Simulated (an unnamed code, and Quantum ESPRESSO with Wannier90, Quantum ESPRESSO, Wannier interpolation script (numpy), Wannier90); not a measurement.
**1T MoFI monolayer in the unnamed code and in Quantum ESPRESSO with Wannier90**

Aim: run one cell of 1T MoFI monolayer through two programs and see how far the Hall conductivities agree.

Method: PBE with U = 1 eV on Mo, plane waves, spinors with spin–orbit coupling; Wannier interpolation on the unnamed code's states, and Quantum ESPRESSO with Wannier90.

Most raw output is cut from this account.

## 1. The structure

The cell holds 3 atoms: 1 Mo, 1 F and 1 I. Its edges and angles: a = 3.457 Å, b = 3.457 Å, c = 15.960 Å, α = 90.0°, β = 90.0°, γ = 120.0°. own sheet built from covalent radii, 13 A of vacuum; start for a relaxation. Vacuum lies along c.

 

## 2. Coarse relaxation

The built sheet is only a guess, so atoms and in-plane cell are relaxed first, cheaply: no spin–orbit coupling and a coarse mesh. The height of the cell is held.

File input.yaml:

```yaml
crystal:
  lattice:
    - [3.45744, 0.0, 0.0]
    - [-1.72872, 2.994231, 0.0]
    - [0.0, 0.0, 15.96]
  atoms:
    - { symbol: Mo, position: [0.0, 0.0, 0.52442824], spin: 2.0 }
    - { symbol: F, position: [0.33333333, 0.66666667, 0.58047004] }
    - { symbol: I, position: [0.66666667, 0.33333333, 0.39510172] }
magnetization:
  spin_polarized: true
kpoints:
  mp_grid: { grid: [6, 6, 1] }
scf:
  occupations: { method: fermi_dirac, width: 0.05 }
  max_iter: 100
hamiltonian:
  xc: pbe
  hubbard: { sites: [{ species: Mo, l: d, u_eff: 1.0 }] }
relax:
  adjacent_minimum: "off"
  f_tol: 0.05
  max_steps: 40
  cell: { fix: [c, alpha, beta] }
```

Started as:

```bash
> dft run input.yaml --threads 4 --pin off --max-ram 10240MiB --backend cpu --events-out ev --progress --plain --runs-dir out
```

The job ended after 22 s (4 threads of Arm Neoverse V2, shared host; peak memory 0.41 GiB; 79 s of CPU time).

Step by step:

```
step  energy less that of the first step (eV)  largest force component (eV/Å)  pressure (GPa)  volume (Å³)
   1                                   0.0000                          2.0766            1.23       165.22
   2                                  -0.2362                          0.4524            1.55       169.49
   3                                  -0.2684                          0.3218           -0.52       176.17
   4                                  -0.2790                          0.0695           -0.04       177.01
   5                                  -0.2801                          0.0161            0.06       179.21
   6                                  -0.2798                          0.0079            0.00       180.42
  7*                                  -0.2936                          0.0085            0.13       180.42
   8                                  -0.2946                          0.0060            0.04       184.41
   9                                  -0.2928                          0.0123           -0.02       187.82
  10                                  -0.2941                          0.0016            0.00       186.20
 11*                                  -0.2974                          0.0016            0.01       186.20
```

Relaxation steps marked * repeat the geometry before them on a plane-wave basis chosen anew for their cell, so energy and pressure can jump there.

The run keeps the 6 symmetry operations that it works with, so distortions that break them were not tested.

```
cell as run  before  after  change
      a (Å)   3.457  3.670  +6.2 %
      b (Å)   3.457  3.670  +6.2 %
```

The atoms that moved most (Å, along periodic axes as changes of fractional coordinates times the final cell, across vacuum about the mean position):

```
atom     dx     dy      dz  length
  I3  0.000  0.000   0.192   0.192
 Mo1  0.000  0.000  -0.162   0.162
  F2  0.000  0.000  -0.030   0.030
```

The relaxed structure:

```
Mo F I
1.0
     3.67039    0.00000    0.00000
    -1.83519    3.17865    0.00000
     0.00000    0.00000   15.96000
Mo F I
1 1 1
Direct
  0.00000 0.00000 0.51429
  0.33333 0.66667 0.57860
  0.66667 0.33333 0.40710
```

## 3. Relaxation

A finer mesh and a tighter force limit carry the relaxation on; a new start also renews the basis for the changed cell.

input.yaml, the sections that differ from step 2:

```yaml
crystal:
  lattice:
    - [3.6703864282, 0.0, 0.0]
    - [-1.8351932141, 3.1786478885, 0.0]
    - [0.0, 0.0, 15.96]
  atoms:
    - { symbol: Mo, position: [0.0, 0.0, 0.5142930823], spin: 2.0 }
    - { symbol: F, position: [0.3333333333, 0.6666666667, 0.5786032893] }
    - { symbol: I, position: [0.6666666667, 0.3333333333, 0.4071036284] }
kpoints:
  mp_grid: { grid: [8, 8, 1] }
relax:
  adjacent_minimum: "off"
  f_tol: 0.01
  max_steps: 60
  cell: { fix: [c, alpha, beta] }
# magnetization, scf, hamiltonian: as in step 2
```

Wall time 15 s (4 threads); peak memory 0.48 GiB; 55 s of CPU time.

Relaxation path:

```
step  energy less that of the first step (eV)  largest force component (eV/Å)  pressure (GPa)  volume (Å³)
   1                                   0.0000                          0.0123            0.03       186.20
   2                                   0.0000                          0.0113            0.04       186.96
   3                                   0.0006                          0.0223           -0.05       188.30
   4                                   0.0003                          0.0010            0.00       187.83
  5*                                  -0.0005                          0.0010            0.00       187.83
```

Relaxation steps marked * repeat the geometry before them on a plane-wave basis chosen anew for their cell, so energy and pressure can jump there.

Forces are held to the 6 operations that the run works with; a distortion that breaks them can't arise in this run.

```
cell as run  before  after  change
      a (Å)   3.670  3.686  +0.4 %
      b (Å)   3.670  3.686  +0.4 %
```

The atoms that moved most (Å, along periodic axes as changes of fractional coordinates times the final cell, across vacuum about the mean position):

```
atom     dx     dy      dz  length
  I3  0.000  0.000   0.013   0.013
  F2  0.000  0.000  -0.011   0.011
```

Final coordinates:

```cif
data_structure
_symmetry_space_group_name_H-M 'P 1'
_symmetry_Int_Tables_number 1
_cell_length_a 3.6864
_cell_length_b 3.6864
_cell_length_c 15.9600
_cell_angle_alpha 90.000
_cell_angle_beta 90.000
_cell_angle_gamma 120.000
_cell_volume 187.83
loop_
_atom_site_label
_atom_site_type_symbol
_atom_site_fract_x
_atom_site_fract_y
_atom_site_fract_z
_atom_site_occupancy
Mo1 Mo 0.00000 0.00000 0.51418 1
F2 F 0.33333 0.66667 0.57789 1
I3 I 0.66667 0.33333 0.40793 1
```

The relaxations use PAW potentials, the runs below norm-conserving ones.

## 4. The state with spin–orbit coupling, the unnamed code

Anomalous and spin Hall currents need spin–orbit coupling here, so the states are spinors from the start. The run fixes the density and the energy scale for the windows of the Wannier step. With the coupling on, the direction of the moments lowers the symmetry and decides which components may be finite. A path through the zone is solved too, as a test for the model.

Starting order: parallel moments, majority spin along (0.00, 0.00, 1.00).

File input.yaml:

```yaml
crystal:
  lattice:
    - [3.6863725255, 0.0, 0.0]
    - [-1.8431862628, 3.1924922549, 0.0]
    - [0.0, 0.0, 15.96]
  atoms:
    - { symbol: Mo, position: [0.0, 0.0, 0.5141807497], spin: 2.0, spin_axis: [0.0, 0.0, 1.0] }
    - { symbol: F, position: [0.3333333333, 0.6666666667, 0.5778896507] }
    - { symbol: I, position: [0.6666666667, 0.3333333333, 0.4079295997] }
kpoints:
  mp_grid: { grid: [7, 7, 1] }
  band_path:
    path:
      - [0.0, 0.0, 0.0]
      - [0.5, 0.0, 0.0]
      - [0.3333333333, 0.3333333333, 0.0]
      - [0.0, 0.0, 0.0]
    npoints: 15
scf:
  occupations: { method: fermi_dirac, width: 0.05 }
  n_extra_bands: 10
  max_iter: 120
hamiltonian:
  xc: pbe
  pseudopotentials: { kind: nc_fr }
  hubbard: { sites: [{ species: Mo, l: d, u_eff: 1.0 }] }
magnetization:
  noncollinear: true
  spin_orbit: true
basis:
  ecutwfc: 910.0
output:
  write_bands: true
  eigenvalues: true
checkpoint:
  write: ck
```

Run time: 91 s. Hardware: 4 threads; peak memory 2.4 GiB; 5.9 min of CPU time.

This step gave:

| Property | Result |
| --- | --- |
| Fermi energy | 1.121 eV |
| magnetization | 2.014 μB |

The run ends ferromagnetic, in the typed pattern.

The cutoff lies under the one recommended for these potentials, to save time; total energies need not be converged at it.

## 5. Topological invariants

The run restarts from the converged density, follows the filled states over planes of the zone, and reads parities where the symmetry of the state allows it.

input.yaml, the sections that differ from step 4:

```yaml
kpoints:
  mp_grid: { grid: [7, 7, 1] }
checkpoint:
  read: ck
output:
  topological_invariants: true
# crystal, scf, hamiltonian, magnetization, basis: as in step 4
```

Wall time 76 s (4 threads); peak memory 3 GiB.

Planes of the zone:

```
normal   place          result
    b3  centre  Chern number 1
```

A finite Chern number means a quantised Hall conductance where the Fermi energy lies in the gap. But these bands overlap the next ones in energy by 0.26 eV, so the system conducts: the index belongs to the lowest 28 bands, and no quantised response follows.

## 6. The Wannier set

Hall sums need up to millions of k-points, far too many to solve directly. Wannier functions carry the Hamiltonian from a coarse mesh to any point. States in the frozen window are kept exactly on the mesh, and the wide outer window gives the s and p orbitals states to project on.

Trial orbitals: Mo 5s, Mo 4d, F 2s, F 2p, I 5s and I 5p (28 spinor functions). The windows are counted from the Fermi energy of the run before: outer to 10.0 eV above it, frozen to 1.6 eV.

input.yaml, as its differences from that of step 5:

```diff
@@ -26,3 +26,14 @@
   read: ck
+  post_process_only: true
 output:
-  topological_invariants: true
+  wannier:
+    kmesh: [4, 4, 1]
+    projections:
+      - { species: Mo, l: s, shell: 5 }
+      - { species: Mo, l: d, shell: 4 }
+      - { species: F, l: s, shell: 2 }
+      - { species: F, l: p, shell: 2 }
+      - { species: I, l: s, shell: 5 }
+      - { species: I, l: p, shell: 5 }
+    seedname: w
+    disentanglement: { window: [-23.54, 11.12], frozen_window: [-23.54, 2.76] }
```

Elapsed: 62 s, on 4 threads; peak memory 1.7 GiB.

The run warns that some states missed the solver's threshold; the test on the path below shows whether that reached the model.

The run wrote the overlaps, projections and energies for the next step.

## 7. Berry-phase sums

The Berry curvature peaks sharply where spin–orbit coupling splits states near the Fermi energy, so the sum is repeated on finer meshes, and a temperature smooths the occupation step.

A script picks the subspace from the projections, lowers the spread by a short descent, and takes spin and orbital operators from the orthonormalised projections. Pairs of states closer than 0.02 eV are damped in the spin and orbital sums (the key broadening serves the optics alone). Meshes are rounded to multiples of the Wannier mesh, and the results are averaged over the point group, which imposes its zeros and equalities. The tops of the windows are set anew from the energies on the Wannier mesh. The cell holds 16.0 Å along the normal, vacuum included. Logs give S/cm of that cell; tables and results give the sheet's conductance, and components with a current or field along the normal have no meaning. The axis is that of the majority spin, which the programs print as a positive magnetization.

File berry.in:

```
seed = w
model = projections
fermi_energy = 1.12118
temperature = 300
threads = 4
electrons = 20
moments = 0.000 -0.000 1.412  0.000 -0.000 0.135  0.000 -0.000 0.013
meshes = 52 52 1  108 108 1  164 164 1
reduce_mesh = true
outer_window = -23.54 11.00
frozen_window = -23.54 3.11
subspace_iterations = 15
spread_steps = 150
start = atomic
broadening = 0.1
plane = -0.5 -0.5 -0.0  1 0 0  0 1 0
plane_points = 61
node_window = 0.2
node_mesh = 14
tight_binding_limit = true
bands_file = bands.tsv
path = 0 0 0  0.5 0 0  0.33333333 0.33333333 -0  0 0 0
check_window = 1.5
```

Started as:

```bash
> python berry.py berry.in
```

The job ended after 9.1 s (4 threads; peak memory 0.12 GiB).

Counting electrons on the dense mesh moves the Fermi energy by -44 meV from the typed one; the mesh and smearing of the self-consistent run and the miss of the model all enter. All sums of the script use the moved value.

The model follows the run's bands within 1.5 eV of the Fermi energy to 25 meV r.m.s. and 143 meV at worst, inside the 50 and 400 meV that were set as limits.

On the meshes from coarse to fine the Hall conductance at 300 K reads -0.552, -0.554 and -0.553 e²/h. The last step changes it by under 1 %, so at the Fermi energy the sum has settled for this model.

On the meshes from coarse to fine the spin Hall component z:xy at 300 K reads -0.274, -0.274 and -0.274 (hbar/e) e²/h. The last step changes it by under 1 %, so at the Fermi energy the sum has settled for this model.

T = 300 K, mesh [164, 164, 1]. Anomalous Hall conductivity, xy against shift of the Fermi energy, zero at the neutral filling:

shift of the Fermi energy (eV), anomalous Hall conductivity, xy (e²/h) and a bar from the least value:
```
    -1.50       0.35 ########################
    -1.40       0.37 #########################
    -1.35       0.39 #########################
    -1.25       0.55 ###########################
    -1.20       0.70 #############################
    -1.10       0.76 ##############################
    -1.00       0.18 ######################
    -0.95       0.03 ####################
    -0.85       0.01 ####################
    -0.75       0.00 ####################
    -0.70      -0.01 ####################
    -0.60      -0.01 ####################
    -0.55      -0.01 ####################
    -0.45      -0.02 ###################
    -0.35      -0.05 ###################
    -0.30      -0.16 ##################
    -0.20      -0.51 #############
    -0.10      -0.67 ###########
    -0.05      -0.65 ###########
     0.00      -0.55 ############
     0.05      -0.44 ##############
     0.10      -0.34 ###############
     0.20      -0.22 #################
     0.30      -0.27 ################
     0.35      -0.40 ##############
     0.45      -0.99 ######
     0.55      -1.46 
     0.60      -1.26 ###
     0.70      -0.66 ###########
     0.75      -0.73 ##########
     0.85      -0.29 ################
     0.95       0.34 ########################
     1.00      -0.25 ################
     1.10      -0.87 ########
     1.20      -1.20 ###
     1.25      -0.99 ######
     1.35      -0.70 ##########
     1.40      -0.88 ########
     1.50       0.13 ######################
```

T = 300 K, mesh [164, 164, 1]. The spin Hall conductivity, z:xy by shift of the Fermi energy, zero at the neutral filling:

```
shift of the Fermi energy (eV)  spin Hall conductivity, z:xy ((hbar/e) e²/h)
                         -1.50                                         -0.15
                         -1.40                                        -0.169
                         -1.35                                        -0.179
                         -1.25                                        -0.258
                         -1.20                                        -0.334
                         -1.10                                        -0.361
                         -1.00                                        -0.085
                         -0.95                                        -0.013
                         -0.85                                        -0.007
                         -0.75                                        -0.003
                         -0.70                                        -0.003
                         -0.60                                        -0.004
                         -0.55                                        -0.005
                         -0.45                                        -0.008
                         -0.35                                        -0.025
                         -0.30                                        -0.075
                         -0.20                                        -0.246
                         -0.10                                        -0.327
                         -0.05                                        -0.318
                          0.00                                        -0.274
                          0.05                                        -0.217
                          0.10                                        -0.164
                          0.20                                        -0.099
                          0.30                                        -0.113
                          0.35                                        -0.161
                          0.45                                        -0.372
                          0.55                                        -0.555
                          0.60                                        -0.648
                          0.70                                        -0.496
                          0.75                                        -0.379
                          0.85                                        -0.477
                          0.95                                        -0.819
                          1.00                                        -0.875
                          1.10                                         -0.36
                          1.20                                         0.101
                          1.25                                         0.173
                          1.35                                         0.115
                          1.40                                         0.232
                          1.50                                         0.243
```

## 8. Self-consistent run, Quantum ESPRESSO

The second program starts from the same cell and the same pattern of moments (typed as fractions of the valence charge, somewhat larger).

Starting order: parallel moments, majority spin along (0.00, 0.00, 1.00).

File scf.in:

```
&control
  calculation = 'scf', prefix = 'w', outdir = './tmp', pseudo_dir = './pseudo'
/
&system
  ibrav = 0, nat = 3, ntyp = 3
  ecutwfc = 71
  occupations = 'smearing', smearing = 'fd', degauss = 0.003675
  nbnd = 39
  noncolin = .true., lspinorb = .true.
  starting_magnetization(1) = 0.214, angle1(1) = 0.0000, angle2(1) = 0.0000
/
&electrons
  conv_thr = 1e-09, mixing_beta = 0.4, mixing_mode = 'plain', electron_maxstep = 100
/
CELL_PARAMETERS angstrom
 3.68637253 0.00000000 0.00000000
 -1.84318626 3.19249225 -0.00000000
 0.00000000 -0.00000000 15.96000000
ATOMIC_SPECIES
 Mo 1.0 Mo.upf
 F 1.0 F.upf
 I 1.0 I.upf
ATOMIC_POSITIONS crystal
 Mo -0.00000000 -0.00000000 0.51418075
 F 0.33333333 0.66666667 0.57788965
 I 0.66666667 0.33333333 0.40792960
K_POINTS automatic
 7 7 1 0 0 0
HUBBARD ortho-atomic
 U Mo-4d 1.0
```

Started as:

```bash
> OMP_NUM_THREADS=1 mpirun -n 4 pw.x -nk 4 -in scf.in > scf.out
```

Numbers from this step:

```
Fermi energy           : 1.133 eV
magnetization          : 0, 0, 2.01 μB
absolute magnetization : 2.08 μB
```

The run ends ferromagnetic, in the typed pattern.

## 9. States on the Wannier mesh

This interface needs every point of a uniform mesh, without symmetry, and many empty states for the outer window.

File nscf.in:

```
&control
  calculation = 'nscf', prefix = 'w', outdir = './tmp', pseudo_dir = './pseudo', verbosity = 'low'
/
&system
  ibrav = 0, nat = 3, ntyp = 3
  ecutwfc = 71
  occupations = 'smearing', smearing = 'fd', degauss = 0.003675
  nbnd = 102
  noncolin = .true., lspinorb = .true.
  starting_magnetization(1) = 0.214, angle1(1) = 0.0000, angle2(1) = 0.0000
  nosym = .true., noinv = .true.
/
&electrons
  conv_thr = 1e-09, mixing_beta = 0.4, mixing_mode = 'plain', electron_maxstep = 100, diago_full_acc = .true.
/
CELL_PARAMETERS angstrom
 3.68637253 0.00000000 0.00000000
 -1.84318626 3.19249225 -0.00000000
 0.00000000 -0.00000000 15.96000000
ATOMIC_SPECIES
 Mo 1.0 Mo.upf
 F 1.0 F.upf
 I 1.0 I.upf
ATOMIC_POSITIONS crystal
 Mo -0.00000000 -0.00000000 0.51418075
 F 0.33333333 0.66666667 0.57788965
 I 0.66666667 0.33333333 0.40792960
K_POINTS crystal
16
 0.0000000000 0.0000000000 0.0000000000 0.06250000
 0.0000000000 0.2500000000 0.0000000000 0.06250000
 0.0000000000 0.5000000000 0.0000000000 0.06250000
 ... (the rest of the uniform mesh)
HUBBARD ortho-atomic
 U Mo-4d 1.0
```

Started as:

```bash
> OMP_NUM_THREADS=1 mpirun -n 4 pw.x -nk 4 -in nscf.in > nscf.out
```

## 10. Overlaps, projections and spin matrices

Overlaps between neighbouring points give spreads and the position operator; the spin matrices serve the spin current.

File pw2wan.in:

```
&inputpp
  outdir = './tmp', prefix = 'w', seedname = 'w'
  write_mmn = .true., write_amn = .true., write_spn = .true., spn_formatted = .true.
/
```

Started as:

```bash
> OMP_NUM_THREADS=1 mpirun -n 4 pw2wannier90.x -in pw2wan.in > pw2wannier90.out
```

[end of part 1 of 2]

[Logs and program files are shortened in this print: banners, set-up blocks, solver, clock and traceback lines can be left out without a mark of their own.]

[Logs are printed without paths, hosts, clocks, repeated set-up lines and the standing remarks that a program may print on its own settings, such as how far it seeks lower states.]

[Hosts, paths, dates, database ids (printed as entryN), source tags and the programs' standing remarks are cut or masked in the printed files.]

[Where a cell is said to come from a database of computed structures, the database is the Materials Project.]

[Lattice constants of own cells that a recipe calls measured were typed without a cited source.]

[This study's Quantum ESPRESSO runs used version 7.5.]
